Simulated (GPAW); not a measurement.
# 1 ML Cr on Ta(001), 3 substrate layers: parallel, opposed and spinless runs

Aim: find out whether 1 ML Cr on Ta(001), 3 substrate layers carries moments, and which collinear order costs least.

Program: GPAW 26.7.0. Level of theory: PBE; plane waves with GPAW's PAW setups, scalar-relativistic. Results are calculated unless marked as measured.

Most raw output is cut from this account.

### 1. The structure

The cell holds 4 atoms: 3 Ta and 1 Cr. Cell: a = 3.303 Å, b = 3.303 Å, c = 18.678 Å, α = 90.0°, β = 90.0°, γ = 90.0°. pseudomorphic film on the substrate's lattice, hard-sphere layer spacings, unrelaxed, 14 A of vacuum. Vacuum lies along c.

### 2. Order 1, typed as ferro +

Parallel moments need no larger cell; this start tests for a ferromagnetic state only.

File order1.py:

```python
import json
import numpy as np
from ase import Atoms
from ase.parallel import paropen, parprint
from gpaw import GPAW

atoms = Atoms(['Ta', 'Ta', 'Ta', 'Cr'],
    cell=[[3.30256, 0.0, 0.0],
         [0.0, 3.30256, 0.0],
         [0.0, 0.0, 18.677668]],
    scaled_positions=[[0.0, 0.0, 0.374779],
         [0.5, 0.5, 0.463188],
         [0.0, 0.0, 0.551598],
         [0.5, 0.5, 0.625221]],
    pbc=True,
    magmoms=[0.0, 0.0, 0.0, 2.5])
atoms.calc = GPAW(mode={'name': 'pw', 'ecut': 500},
    xc='PBE',
    kpts={'size': (10, 10, 1), 'gamma': True},
    occupations={'name': 'fermi-dirac', 'width': 0.05},
    convergence={'density': 1e-05, 'energy': 1e-05},
    maxiter=250,
    symmetry={'tolerance': 1e-4},
    txt='order1.txt')
e = atoms.get_potential_energy(force_consistent=True)
res = {'free_energy': e, 'energy_sigma0': atoms.get_potential_energy(), 'fermi_energy': atoms.calc.get_fermi_level()}
res['moments'] = atoms.get_magnetic_moments().tolist()
res['total'] = atoms.get_magnetic_moment()
parprint('site moments (muB):', np.round(res['moments'], 3))
parprint(f"total moment: {res['total']:.3f} muB")
parprint(f'free energy: {e:.6f} eV')
atoms.calc.write('order1.gpw')
with paropen('results.json', 'w') as f:
    json.dump(res, f)
```

Run with:

```
$ OMP_NUM_THREADS=1 mpirun -n 4 gpaw python order1.py > order1.log
```

Wall time 1.7 min (4 MPI ranks of Arm Neoverse V1, shared host); peak memory 1.1 GiB.

Spin moment in the augmentation sphere by atom:

| atom | spin moment in the augmentation sphere (μB) |
| --- | --- |
| Ta1 | 0.12 |
| Ta2 | 0.01 |
| Ta3 | -0.35 |
| Cr4 | 2.59 |

Numbers from this step:

```
magnetization : 2.730 μB
final state   : ferromagnetic
```

After 26 cycles the largest moment stands at 2.59 μB.

### 3. Order 2, typed as antiferro q=(0,1/2,0) +-

An opposed order shows whether the pairs that it reverses prefer unlike signs.

The cell is doubled to 8 atoms to hold this order. Its mesh is chosen so that both cells sample the same points.

File order2.py:

```python
import json
import numpy as np
from ase import Atoms
from ase.parallel import paropen, parprint
from gpaw import GPAW

atoms = Atoms(['Ta', 'Ta', 'Ta', 'Ta', 'Ta', 'Ta', 'Cr', 'Cr'],
    cell=[[3.30256, 0.0, 0.0],
         [0.0, 6.60512, 0.0],
         [0.0, 0.0, 18.677668]],
    scaled_positions=[[0.0, 0.0, 0.374779],
         [0.0, 0.5, 0.374779],
         [0.5, 0.25, 0.463188],
         [0.5, 0.75, 0.463188],
         [0.0, 0.0, 0.551598],
         [0.0, 0.5, 0.551598],
         [0.5, 0.25, 0.625221],
         [0.5, 0.75, 0.625221]],
    pbc=True,
    magmoms=[0.0, 0.0, 0.0, 0.0, 0.0, 0.0, 2.5, -2.5])
atoms.calc = GPAW(mode={'name': 'pw', 'ecut': 500},
    xc='PBE',
    kpts={'size': (10, 5, 1), 'gamma': True},
    occupations={'name': 'fermi-dirac', 'width': 0.05},
    convergence={'density': 1e-05, 'energy': 1e-05},
    maxiter=250,
    symmetry={'tolerance': 1e-4},
    txt='order2.txt')
e = atoms.get_potential_energy(force_consistent=True)
res = {'free_energy': e, 'energy_sigma0': atoms.get_potential_energy(), 'fermi_energy': atoms.calc.get_fermi_level()}
res['moments'] = atoms.get_magnetic_moments().tolist()
res['total'] = atoms.get_magnetic_moment()
parprint('site moments (muB):', np.round(res['moments'], 3))
parprint(f"total moment: {res['total']:.3f} muB")
parprint(f'free energy: {e:.6f} eV')
atoms.calc.write('order2.gpw')
with paropen('results.json', 'w') as f:
    json.dump(res, f)
```

Run with:

```
$ OMP_NUM_THREADS=1 mpirun -n 4 gpaw python order2.py > order2.log
```

Elapsed: 5.6 min, on 4 MPI ranks; peak memory 1.8 GiB; 22 min of CPU time.

Spin moment in the augmentation sphere by atom:

| atom | spin moment in the augmentation sphere (μB) |
| --- | --- |
| Ta1 | 0.00 |
| Ta2 | 0.00 |
| Ta3 | -0.05 |
| Ta4 | 0.05 |
| Ta5 | 0.00 |
| Ta6 | 0.00 |
| Cr7 | 2.74 |
| Cr8 | -2.74 |

Read from the output:

```yaml
magnetization: 0 μB
final_state: antiferromagnetic
```

It lies 43.8 meV a seeded atom over the first start, and its largest moment is 2.74 μB against 2.59 μB.

### 4. Start 3: antiferro q=(1/2,1/2,0) +-

Reversing part of the moments tests the sign of the couplings between them.

The cell is doubled to 8 atoms to hold this order. Its mesh is chosen so that both cells sample the same points.

File order3.py:

```python
import json
import numpy as np
from ase import Atoms
from ase.parallel import paropen, parprint
from gpaw import GPAW

atoms = Atoms(['Ta', 'Ta', 'Ta', 'Ta', 'Ta', 'Ta', 'Cr', 'Cr'],
    cell=[[6.60512, 0.0, 0.0],
         [3.30256, 3.30256, 0.0],
         [0.0, 0.0, 18.677668]],
    scaled_positions=[[0.0, 0.0, 0.374779],
         [0.5, 0.0, 0.374779],
         [0.0, 0.5, 0.463188],
         [0.5, 0.5, 0.463188],
         [0.0, 0.0, 0.551598],
         [0.5, 0.0, 0.551598],
         [0.0, 0.5, 0.625221],
         [0.5, 0.5, 0.625221]],
    pbc=True,
    magmoms=[0.0, 0.0, 0.0, 0.0, 0.0, 0.0, 2.5, -2.5])
atoms.calc = GPAW(mode={'name': 'pw', 'ecut': 500},
    xc='PBE',
    kpts={'size': (5, 10, 1), 'gamma': True},
    occupations={'name': 'fermi-dirac', 'width': 0.05},
    convergence={'density': 1e-05, 'energy': 1e-05},
    maxiter=250,
    symmetry={'tolerance': 1e-4},
    txt='order3.txt')
e = atoms.get_potential_energy(force_consistent=True)
res = {'free_energy': e, 'energy_sigma0': atoms.get_potential_energy(), 'fermi_energy': atoms.calc.get_fermi_level()}
res['moments'] = atoms.get_magnetic_moments().tolist()
res['total'] = atoms.get_magnetic_moment()
parprint('site moments (muB):', np.round(res['moments'], 3))
parprint(f"total moment: {res['total']:.3f} muB")
parprint(f'free energy: {e:.6f} eV')
atoms.calc.write('order3.gpw')
with paropen('results.json', 'w') as f:
    json.dump(res, f)
```

Run with:

```
$ OMP_NUM_THREADS=1 mpirun -n 4 gpaw python order3.py > order3.log
```

Elapsed: 12 min, on 4 MPI ranks; peak memory 2.2 GiB.

Spin moment in the augmentation sphere by atom:

| atom | spin moment in the augmentation sphere (μB) |
| --- | --- |
| Ta1 | 0.00 |
| Ta2 | 0.00 |
| Ta3 | -0.03 |
| Ta4 | 0.03 |
| Ta5 | 0.00 |
| Ta6 | 0.00 |
| Cr7 | 2.78 |
| Cr8 | -2.78 |

Read from the output:

- magnetization: 0 μB
- final state: antiferromagnetic

It lies 86.2 meV a seeded atom over the first start, and its largest moment is 2.78 μB against 2.59 μB.

### 5. Run 4 (no spin polarisation)

A run without seeds gives the energy of the state without moments.

File nospin.py:

```python
import json
import numpy as np
from ase import Atoms
from ase.parallel import paropen, parprint
from gpaw import GPAW

atoms = Atoms(['Ta', 'Ta', 'Ta', 'Cr'],
    cell=[[3.30256, 0.0, 0.0],
         [0.0, 3.30256, 0.0],
         [0.0, 0.0, 18.677668]],
    scaled_positions=[[0.0, 0.0, 0.374779],
         [0.5, 0.5, 0.463188],
         [0.0, 0.0, 0.551598],
         [0.5, 0.5, 0.625221]],
    pbc=True)
atoms.calc = GPAW(mode={'name': 'pw', 'ecut': 500},
    xc='PBE',
    kpts={'size': (10, 10, 1), 'gamma': True},
    occupations={'name': 'fermi-dirac', 'width': 0.05},
    convergence={'density': 1e-05, 'energy': 1e-05},
    maxiter=250,
    symmetry={'tolerance': 1e-4},
    txt='nospin.txt')
e = atoms.get_potential_energy(force_consistent=True)
res = {'free_energy': e, 'energy_sigma0': atoms.get_potential_energy(), 'fermi_energy': atoms.calc.get_fermi_level()}
parprint(f'free energy: {e:.6f} eV')
atoms.calc.write('nospin.gpw')
with paropen('results.json', 'w') as f:
    json.dump(res, f)
```

Run with:

```
$ OMP_NUM_THREADS=1 mpirun -n 4 gpaw python nospin.py > nospin.log
```

Elapsed: 39 s, on 4 MPI ranks; peak memory 0.89 GiB.

Numbers from this step:

```
final state : non-magnetic (no spin polarisation)
```

It lies 572 meV a seeded atom over the first start.

### 6. The states side by side

These are free energies at a smearing of 0.05 eV, so its entropy term is in the differences. They are divided by the number of seeded atoms, so that cells of unlike size compare. Wavevectors q in the names are fractions of the reciprocal vectors of the first run's cell.

Orders:

| start | final state | typed order kept | energy over the lowest (meV a seeded atom) | largest site moment (μB) | net moment (μB a primitive cell) | mesh matched | CPU time (s) |
| --- | --- | --- | --- | --- | --- | --- | --- |
| ferro + | ferromagnetic | yes | 0 | 2.593 | 2.73 | yes | 401.2 |
| antiferro q=(0,1/2,0) +- | antiferromagnetic | yes | 43.77 | 2.744 | 0 | yes | 1335 |
| antiferro q=(1/2,1/2,0) +- | antiferromagnetic | yes | 86.19 | 2.778 | 1.15e-4 | yes | 2977 |
| no spin polarisation | non-magnetic | - | 572.1 | 0 | 0 | yes | 157.4 |

### 7. What came out

| Item | Value |
| --- | --- |
| lowest state found | ferromagnetic (typed ferro +) |
| largest site moment | 2.59 μB |
| next state | antiferromagnetic, 43.8 meV a seeded atom higher |
| energy gained by spin polarisation | 572 meV a seeded atom |

In words: The lowest state found is ferromagnetic, reached from the start ferro +, with moments up to 2.59 μB. The next state costs 44 meV a seeded atom. Only 4 starts are shown; other collinear patterns, canted and longer-period orders are not.

[Logs and program files are shortened in this print: banners, set-up blocks, solver, clock and traceback lines can be left out without a mark of their own.]

[Logs are printed without paths, hosts, clocks, repeated set-up lines and the standing remarks that a program may print on its own settings, such as how far it seeks lower states.]

[Hosts, paths, dates, database ids (printed as entryN), source tags and the programs' standing remarks are cut or masked in the printed files.]

[Where a cell is said to come from a database of computed structures, the database is the Materials Project.]
